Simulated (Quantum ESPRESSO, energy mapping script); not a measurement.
# MnCl2 monolayer: exchange couplings from total energies, part 2 of 3

Aim: the exchange couplings of MnCl2 monolayer from the energies of a few collinear orders, and the ordering temperature that they give.

PBE with U = 4.4 eV on Mn d, ortho-atomic projectors; plane waves, U on orthogonalised atomic orbitals unless named otherwise, collinear spin, no spin–orbit coupling.

So far. Step 3 (Run 1 (parallel; cell A, 6 atoms)): The run ends ferromagnetic.

## Step 4: Run 2 (compensated +−; cell A, 6 atoms)

Level of this step: PBE with U = 4.4 eV on Mn d, ortho-atomic projectors, GBRV potentials (Quantum ESPRESSO).

This order reverses 4 of the 6 neighbours at 3.69 Å, 4 of the 6 neighbours at 6.38 Å and 0 of the 6 neighbours at 7.37 Å, counted for an average magnetic atom.

The input, pw.in:

```
&control
  calculation = 'scf'
  prefix = 'pw'
  outdir = './tmp/'
  pseudo_dir = './pseudo/'
  verbosity = 'low'
/
&system
  ibrav = 0
  nat = 6
  ntyp = 3
  ecutwfc = 45
  ecutrho = 360
  nbnd = 41
  occupations = 'smearing'
  smearing = 'fd'
  degauss = 0.00367493
  nspin = 2
  starting_magnetization(1) = 0.3000
  starting_magnetization(2) = -0.3000
/
&electrons
  conv_thr = 1.5e-08
  electron_maxstep = 120
  mixing_beta = 0.3
  mixing_mode = 'plain'
/
ATOMIC_SPECIES
  Mn1 54.9380 Mn.upf
  Mn2 54.9380 Mn.upf
  Cl 35.4500 Cl.upf
CELL_PARAMETERS angstrom
  3.68600021 0.00000000 0.00000000
  -3.68600021 6.38433964 0.00000000
  0.00000000 0.00000000 17.91166700
ATOMIC_POSITIONS crystal
  Mn1 0.00000000 0.00000000 0.50000000
  Mn2 0.00000000 0.50000000 0.50000000
  Cl 0.66666667 0.16666667 0.58127800
  Cl 0.66666667 0.66666667 0.58127800
  Cl 0.33333333 0.33333333 0.41872200
  Cl 0.33333333 0.83333333 0.41872200
K_POINTS automatic
  8 4 1 0 0 0
HUBBARD {ortho-atomic}
U Mn1-3d 4.4
U Mn2-3d 4.4
```

The run is started by

```
OMP_NUM_THREADS=1 mpirun -n 4 pw.x -nk 4 -in pw.in > pw.out
```

Log:

```text
[banner, memory and clock lines left out]
Program PWSCF v.7.5 starts
[...]
unit-cell volume          =    2844.4870 (a.u.)^3
     number of atoms/cell      =            6
[...]
number of electrons       =        58.00
     number of Kohn-Sham states=           41
     kinetic-energy cutoff     =      45.0000  Ry
     charge density cutoff     =     360.0000  Ry
     scf convergence threshold =      1.5E-08
[...]
Exchange-correlation=  SLA  PW   PBX  PBC
[...]
Hubbard projectors: ortho-atomic
     Hubbard parameters of DFT+U (Dudarev formulation) in eV:
[...]
atomic species   magnetization
[...]
4 Sym. Ops., with inversion, found
[...]
number of k points=    13  Fermi-Dirac smearing, width (Ry)=  0.0037
[...]
Number of occupied Hubbard levels =   10.0000
     Atomic wfc used for Hubbard projectors are orthogonalized
[...]
iteration #  1     ecut=    45.00 Ry     beta= 0.30
[...]
Number of occupied Hubbard levels =   10.2226
[...]
total energy              =    -555.89658006 Ry
     estimated scf accuracy    <       0.40745991 Ry
     total magnetization       =     0.00 Bohr mag/cell
     absolute magnetization    =     9.79 Bohr mag/cell
     iteration #  2     ecut=    45.00 Ry     beta= 0.30
[...]
total energy              =    -555.95964898 Ry
     estimated scf accuracy    <       0.05242429 Ry
     total magnetization       =     0.00 Bohr mag/cell
     absolute magnetization    =     9.78 Bohr mag/cell
     iteration #  3     ecut=    45.00 Ry     beta= 0.30
[...]
total energy              =    -555.97440524 Ry
     estimated scf accuracy    <       0.01766633 Ry
     total magnetization       =     0.00 Bohr mag/cell
     absolute magnetization    =     9.79 Bohr mag/cell
[...]
total energy              =    -555.97859370 Ry
[...]
iteration # 10     ecut=    45.00 Ry     beta= 0.30
[...]
total energy              =    -555.97859383 Ry
     estimated scf accuracy    <       0.00000011 Ry
     total magnetization       =     0.00 Bohr mag/cell
     absolute magnetization    =     9.83 Bohr mag/cell
     iteration # 11     ecut=    45.00 Ry     beta= 0.30
[...]
Magnetic moment per site  (integrated on atomic sphere of radius R)
     atom   1 (R=0.289)  charge= 13.0512  magn=  4.5299
     atom   2 (R=0.289)  charge= 13.0512  magn= -4.5299
[...]
------------------------ ATOM    2 ------------------------
     Tr[ns(  2)] (up, down, total) =   0.21686  4.98831  5.20516
     Atomic magnetic moment for atom   2 =  -4.77145
     SPIN  1
     eigenvalues:
[...]
eigenvectors (columns):
[...]
occupation matrix ns (before diag.):
[...]
SPIN  2
     eigenvalues:
[...]
eigenvectors (columns):
[...]
occupation matrix ns (before diag.):
[...]
-0.000  0.000  0.000  0.998 -0.000
       0.000  0.000  0.000 -0.000  0.998
     Number of occupied Hubbard levels =   10.4103
 ------ SPIN UP ------------
          k = 0.0000 0.0000 0.0000 ( 14503 PWs)   bands (ev):
   -84.4104 -79.1574 -53.1407 -53.1370 -53.1343 -48.0030 -48.0004 -47.9939
   -17.9305 -17.3936 -17.3154 -17.2837  -8.3509  -8.2242  -8.1801  -7.9968
    -7.5595  -6.9704  -6.9057  -6.3964  -5.5887  -5.5156  -5.2387  -5.1003
[...]
4.3982
          k = 0.0000 0.1443 0.0000 ( 14540 PWs)   bands (ev):
[...]
4.5119
          k = 0.0000-0.2887 0.0000 ( 14538 PWs)   bands (ev):
[...]
4.3643
          k = 0.1250 0.0722 0.0000 ( 14500 PWs)   bands (ev):
[...]
k = 0.3750-0.0722 0.0000 ( 14488 PWs)   bands (ev):
[...]
k =-0.5000-0.2887 0.0000 ( 14496 PWs)   bands (ev):
[...]
k =-0.5000-0.1443 0.0000 ( 14434 PWs)   bands (ev):
[...]
k =-0.5000-0.5774 0.0000 ( 14478 PWs)   bands (ev):
[...]
------ SPIN DOWN ----------
[...]
k = 0.0000-0.2887 0.0000 ( 14538 PWs)   bands (ev):
[...]
k = 0.2500 0.0000 0.0000 ( 14523 PWs)   bands (ev):
[...]
k = 0.3750 0.2165 0.0000 ( 14474 PWs)   bands (ev):
[...]
k = 0.3750-0.0722 0.0000 ( 14488 PWs)   bands (ev):
[...]
k =-0.5000-0.2887 0.0000 ( 14496 PWs)   bands (ev):
[...]
k =-0.5000-0.1443 0.0000 ( 14434 PWs)   bands (ev):
[...]
5.6003
          k =-0.5000-0.5774 0.0000 ( 14478 PWs)   bands (ev):
[...]
-5.5576  -5.3137  -5.1648  -4.2856  -4.0073   1.1645   1.1660   1.4389
     1.7147   1.7836   2.3865   3.6878   4.3381   4.5244   4.6894   4.7218
     5.6035
     the Fermi energy is    -2.3878 ev
!    total energy              =    -555.97859389 Ry
     estimated scf accuracy    <       0.00000001 Ry
     smearing contrib. (-TS)   =      -0.00000000 Ry
     internal energy E=F+TS    =    -555.97859389 Ry
     The total energy is F=E-TS. E is the sum of the following terms:
     one-electron contribution =   -2044.15830393 Ry
     hartree contribution      =    1022.41709689 Ry
     xc contribution           =     -91.28044415 Ry
     ewald contribution        =     556.97395147 Ry
     Hubbard energy            =       0.06910583 Ry
     total magnetization       =     0.00 Bohr mag/cell
     absolute magnetization    =     9.83 Bohr mag/cell
     convergence has been achieved in  11 iterations
```

Elapsed: 2.2 min, on 4 MPI ranks of Arm Neoverse V1, shared host; peak memory 2.3 GiB.

Spin moment in the sphere by atom:

| atom | spin moment in the sphere (μB) |
| --- | --- |
| Mn1 | 4.53 |
| Mn2 | -4.53 |
| Cl3 | 0.02 |
| Cl4 | -0.02 |
| Cl5 | -0.02 |
| Cl6 | 0.02 |

The run ends antiferromagnetic, 2.22 meV a magnetic atom below the parallel order of its cell.

## Step 5: Order 3: parallel, cell B of 9 atoms

The parallel order again, as the reference for this cell.

The input, pw.in:

```
&control
  calculation = 'scf'
  prefix = 'pw'
  outdir = './tmp/'
  pseudo_dir = './pseudo/'
  verbosity = 'low'
/
&system
  ibrav = 0
  nat = 9
  ntyp = 2
  ecutwfc = 45
  ecutrho = 360
  nbnd = 67
  occupations = 'smearing'
  smearing = 'fd'
  degauss = 0.00367493
  nspin = 2
  starting_magnetization(1) = 0.3000
/
&electrons
  conv_thr = 2.2e-08
  electron_maxstep = 120
  mixing_beta = 0.3
  mixing_mode = 'plain'
/
ATOMIC_SPECIES
  Mn 54.9380 Mn.upf
  Cl 35.4500 Cl.upf
CELL_PARAMETERS angstrom
  3.68600021 0.00000000 0.00000000
  -5.52900031 9.57650946 0.00000000
  0.00000000 0.00000000 17.91166700
ATOMIC_POSITIONS crystal
  Mn 0.00000000 0.00000000 0.50000000
  Mn 0.00000000 0.33333333 0.50000000
  Mn 0.00000000 0.66666667 0.50000000
  Cl 0.66666667 0.11111111 0.58127800
  Cl 0.66666667 0.44444444 0.58127800
  Cl 0.66666667 0.77777778 0.58127800
  Cl 0.33333333 0.22222222 0.41872200
  Cl 0.33333333 0.55555556 0.41872200
  Cl 0.33333333 0.88888889 0.41872200
K_POINTS automatic
  9 3 1 0 0 0
HUBBARD {ortho-atomic}
U Mn-3d 4.4
```

Log:

```text
[banner, memory and clock lines left out]
Program PWSCF v.7.5 starts
[...]
unit-cell volume          =    4266.7304 (a.u.)^3
     number of atoms/cell      =            9
[...]
number of electrons       =        87.00
     number of Kohn-Sham states=           67
     kinetic-energy cutoff     =      45.0000  Ry
     charge density cutoff     =     360.0000  Ry
[...]
The total energy is F=E-TS. E is the sum of the following terms:
     one-electron contribution =   -3066.26880332 Ry
     hartree contribution      =    1533.66262515 Ry
     xc contribution           =    -136.92496539 Ry
     ewald contribution        =     835.46092720 Ry
     Hubbard energy            =       0.10281768 Ry
     total magnetization       =    15.00 Bohr mag/cell
     absolute magnetization    =    15.00 Bohr mag/cell
     convergence has been achieved in  11 iterations
[key lines of the parts left out:]
!    total energy              =    -833.96739868 Ry
the Fermi energy is    -1.6111 ev
```

The job ended after 4.6 min (4 MPI ranks; peak memory 3.6 GiB; 18 min of CPU time).

The run ends ferromagnetic. For each magnetic atom its energy differs from the parallel run of the first cell by 0.01 meV, an error that one common reference would have brought in.

## Step 6: Order 4: uncompensated ++−, cell B of 9 atoms

This order reverses 2.67 of the 6 neighbours at 3.69 Å, 4 of the 6 neighbours at 6.38 Å and 2.67 of the 6 neighbours at 7.37 Å, counted for an average magnetic atom.

pw.in: that of step 5 with these lines changed.

```diff
@@ -10,6 +10,6 @@
   nat = 9
-  ntyp = 2
+  ntyp = 3
   ecutwfc = 45
   ecutrho = 360
-  nbnd = 67
+  nbnd = 62
   occupations = 'smearing'
@@ -19,2 +19,3 @@
   starting_magnetization(1) = 0.3000
+  starting_magnetization(2) = -0.3000
 /
@@ -27,3 +28,4 @@
 ATOMIC_SPECIES
-  Mn 54.9380 Mn.upf
+  Mn1 54.9380 Mn.upf
+  Mn2 54.9380 Mn.upf
   Cl 35.4500 Cl.upf
@@ -34,5 +36,5 @@
 ATOMIC_POSITIONS crystal
-  Mn 0.00000000 0.00000000 0.50000000
-  Mn 0.00000000 0.33333333 0.50000000
-  Mn 0.00000000 0.66666667 0.50000000
+  Mn1 0.00000000 0.00000000 0.50000000
+  Mn1 0.00000000 0.33333333 0.50000000
+  Mn2 0.00000000 0.66666667 0.50000000
   Cl 0.66666667 0.11111111 0.58127800
@@ -46,2 +48,3 @@
 HUBBARD {ortho-atomic}
-U Mn-3d 4.4
+U Mn1-3d 4.4
+U Mn2-3d 4.4
```

Log:

```text
[banner, memory and clock lines left out]
Program PWSCF v.7.5 starts
[...]
unit-cell volume          =    4266.7304 (a.u.)^3
     number of atoms/cell      =            9
[...]
number of electrons       =        87.00
     number of Kohn-Sham states=           62
     kinetic-energy cutoff     =      45.0000  Ry
     charge density cutoff     =     360.0000  Ry
[...]
The total energy is F=E-TS. E is the sum of the following terms:
     one-electron contribution =   -3066.24853797 Ry
     hartree contribution      =    1533.63816011 Ry
     xc contribution           =    -136.92179600 Ry
     ewald contribution        =     835.46092720 Ry
     Hubbard energy            =       0.10345396 Ry
     total magnetization       =     5.00 Bohr mag/cell
     absolute magnetization    =    14.82 Bohr mag/cell
     convergence has been achieved in  11 iterations
[key lines of the parts left out:]
!    total energy              =    -833.96779271 Ry
the Fermi energy is    -2.3183 ev
```

It took 4.3 min on 4 MPI ranks; peak memory 3.7 GiB.

The run ends ferrimagnetic, 1.79 meV a magnetic atom below the parallel order of its cell.

## Step 7: Run 5 (parallel; cell C, 9 atoms)

A new cell needs its own zero of energy.

This run holds the same structure in another cell (a 3.686 → 6.384 Å, γ 120.0 → 30.0°).

The input, pw.in:

```
&control
  calculation = 'scf'
  prefix = 'pw'
  outdir = './tmp/'
  pseudo_dir = './pseudo/'
  verbosity = 'low'
/
&system
  ibrav = 0
  nat = 9
  ntyp = 2
  ecutwfc = 45
  ecutrho = 360
  nbnd = 67
  occupations = 'smearing'
  smearing = 'fd'
  degauss = 0.00367493
  nspin = 2
  starting_magnetization(1) = 0.3000
/
&electrons
  conv_thr = 2.2e-08
  electron_maxstep = 120
  mixing_beta = 0.3
  mixing_mode = 'plain'
/
ATOMIC_SPECIES
  Mn 54.9380 Mn.upf
  Cl 35.4500 Cl.upf
CELL_PARAMETERS angstrom
  0.00000000 6.38433964 0.00000000
  -5.52900031 9.57650946 0.00000000
  0.00000000 0.00000000 17.91166700
ATOMIC_POSITIONS crystal
  Mn 0.00000000 0.00000000 0.50000000
  Mn 0.00000000 0.33333333 0.50000000
  Mn 0.00000000 0.66666667 0.50000000
  Cl 0.66666667 0.66666667 0.58127800
  Cl 0.66666667 0.00000000 0.58127800
  Cl 0.66666667 0.33333333 0.58127800
  Cl 0.33333333 0.00000000 0.41872200
  Cl 0.33333333 0.33333333 0.41872200
  Cl 0.33333333 0.66666667 0.41872200
K_POINTS automatic
  7 7 1 0 0 0
HUBBARD {ortho-atomic}
U Mn-3d 4.4
```

Log:

```text
[banner, memory and clock lines left out]
Program PWSCF v.7.5 starts
[...]
unit-cell volume          =    4266.7304 (a.u.)^3
     number of atoms/cell      =            9
[...]
number of electrons       =        87.00
     number of Kohn-Sham states=           67
     kinetic-energy cutoff     =      45.0000  Ry
     charge density cutoff     =     360.0000  Ry
[...]
The total energy is F=E-TS. E is the sum of the following terms:
     one-electron contribution =   -3066.26847594 Ry
     hartree contribution      =    1533.66228108 Ry
     xc contribution           =    -136.92495041 Ry
     ewald contribution        =     835.46092827 Ry
     Hubbard energy            =       0.10281724 Ry
     total magnetization       =    15.00 Bohr mag/cell
     absolute magnetization    =    15.00 Bohr mag/cell
     convergence has been achieved in  11 iterations
[key lines of the parts left out:]
!    total energy              =    -833.96739976 Ry
the Fermi energy is    -1.5739 ev
```

Elapsed: 5.5 min, on 4 MPI ranks; peak memory 4 GiB; 22 min of CPU time.

The run ends ferromagnetic. For each magnetic atom its energy differs from the parallel run of the first cell by 0.01 meV, an error that one common reference would have brought in.

## Step 8: Order 6: uncompensated ++−, cell C of 9 atoms

This order reverses 4 of the 6 neighbours at 3.69 Å, 0 of the 6 neighbours at 6.38 Å and 4 of the 6 neighbours at 7.37 Å, counted for an average magnetic atom.

pw.in: that of step 7 with these lines changed.

```diff
@@ -10,6 +10,6 @@
   nat = 9
-  ntyp = 2
+  ntyp = 3
   ecutwfc = 45
   ecutrho = 360
-  nbnd = 67
+  nbnd = 62
   occupations = 'smearing'
@@ -19,2 +19,3 @@
   starting_magnetization(1) = 0.3000
+  starting_magnetization(2) = -0.3000
 /
@@ -27,3 +28,4 @@
 ATOMIC_SPECIES
-  Mn 54.9380 Mn.upf
+  Mn1 54.9380 Mn.upf
+  Mn2 54.9380 Mn.upf
   Cl 35.4500 Cl.upf
@@ -34,5 +36,5 @@
 ATOMIC_POSITIONS crystal
-  Mn 0.00000000 0.00000000 0.50000000
-  Mn 0.00000000 0.33333333 0.50000000
-  Mn 0.00000000 0.66666667 0.50000000
+  Mn1 0.00000000 0.00000000 0.50000000
+  Mn1 0.00000000 0.33333333 0.50000000
+  Mn2 0.00000000 0.66666667 0.50000000
   Cl 0.66666667 0.66666667 0.58127800
@@ -46,2 +48,3 @@
 HUBBARD {ortho-atomic}
-U Mn-3d 4.4
+U Mn1-3d 4.4
+U Mn2-3d 4.4
```

Log:

```text
[banner, memory and clock lines left out]
Program PWSCF v.7.5 starts
[...]
unit-cell volume          =    4266.7304 (a.u.)^3
     number of atoms/cell      =            9
[...]
number of electrons       =        87.00
     number of Kohn-Sham states=           62
     kinetic-energy cutoff     =      45.0000  Ry
     charge density cutoff     =     360.0000  Ry
[...]
The total energy is F=E-TS. E is the sum of the following terms:
     one-electron contribution =   -3066.24300636 Ry
     hartree contribution      =    1533.63104422 Ry
     xc contribution           =    -136.92067319 Ry
     ewald contribution        =     835.46092827 Ry
     Hubbard energy            =       0.10375017 Ry
     total magnetization       =     5.00 Bohr mag/cell
     absolute magnetization    =    14.73 Bohr mag/cell
     convergence has been achieved in  12 iterations
[key lines of the parts left out:]
!    total energy              =    -833.96795689 Ry
the Fermi energy is    -2.5810 ev
```

It took 5.5 min on 4 MPI ranks; peak memory 3.8 GiB; 22 min of CPU time.

The run ends ferrimagnetic, 2.53 meV a magnetic atom below the parallel order of its cell.

(Part 2 of 3 ends here.)

[Logs and program files are shortened in this print: banners, set-up blocks, solver, clock and traceback lines can be left out without a mark of their own.]

[Logs are printed without paths, hosts, clocks, repeated set-up lines and the standing remarks that a program may print on its own settings, such as how far it seeks lower states.]

[Hosts, paths, dates, database ids (printed as entryN), source tags and the programs' standing remarks are cut or masked in the printed files.]

[Where a cell is said to come from a database of computed structures, the database is the Materials Project.]
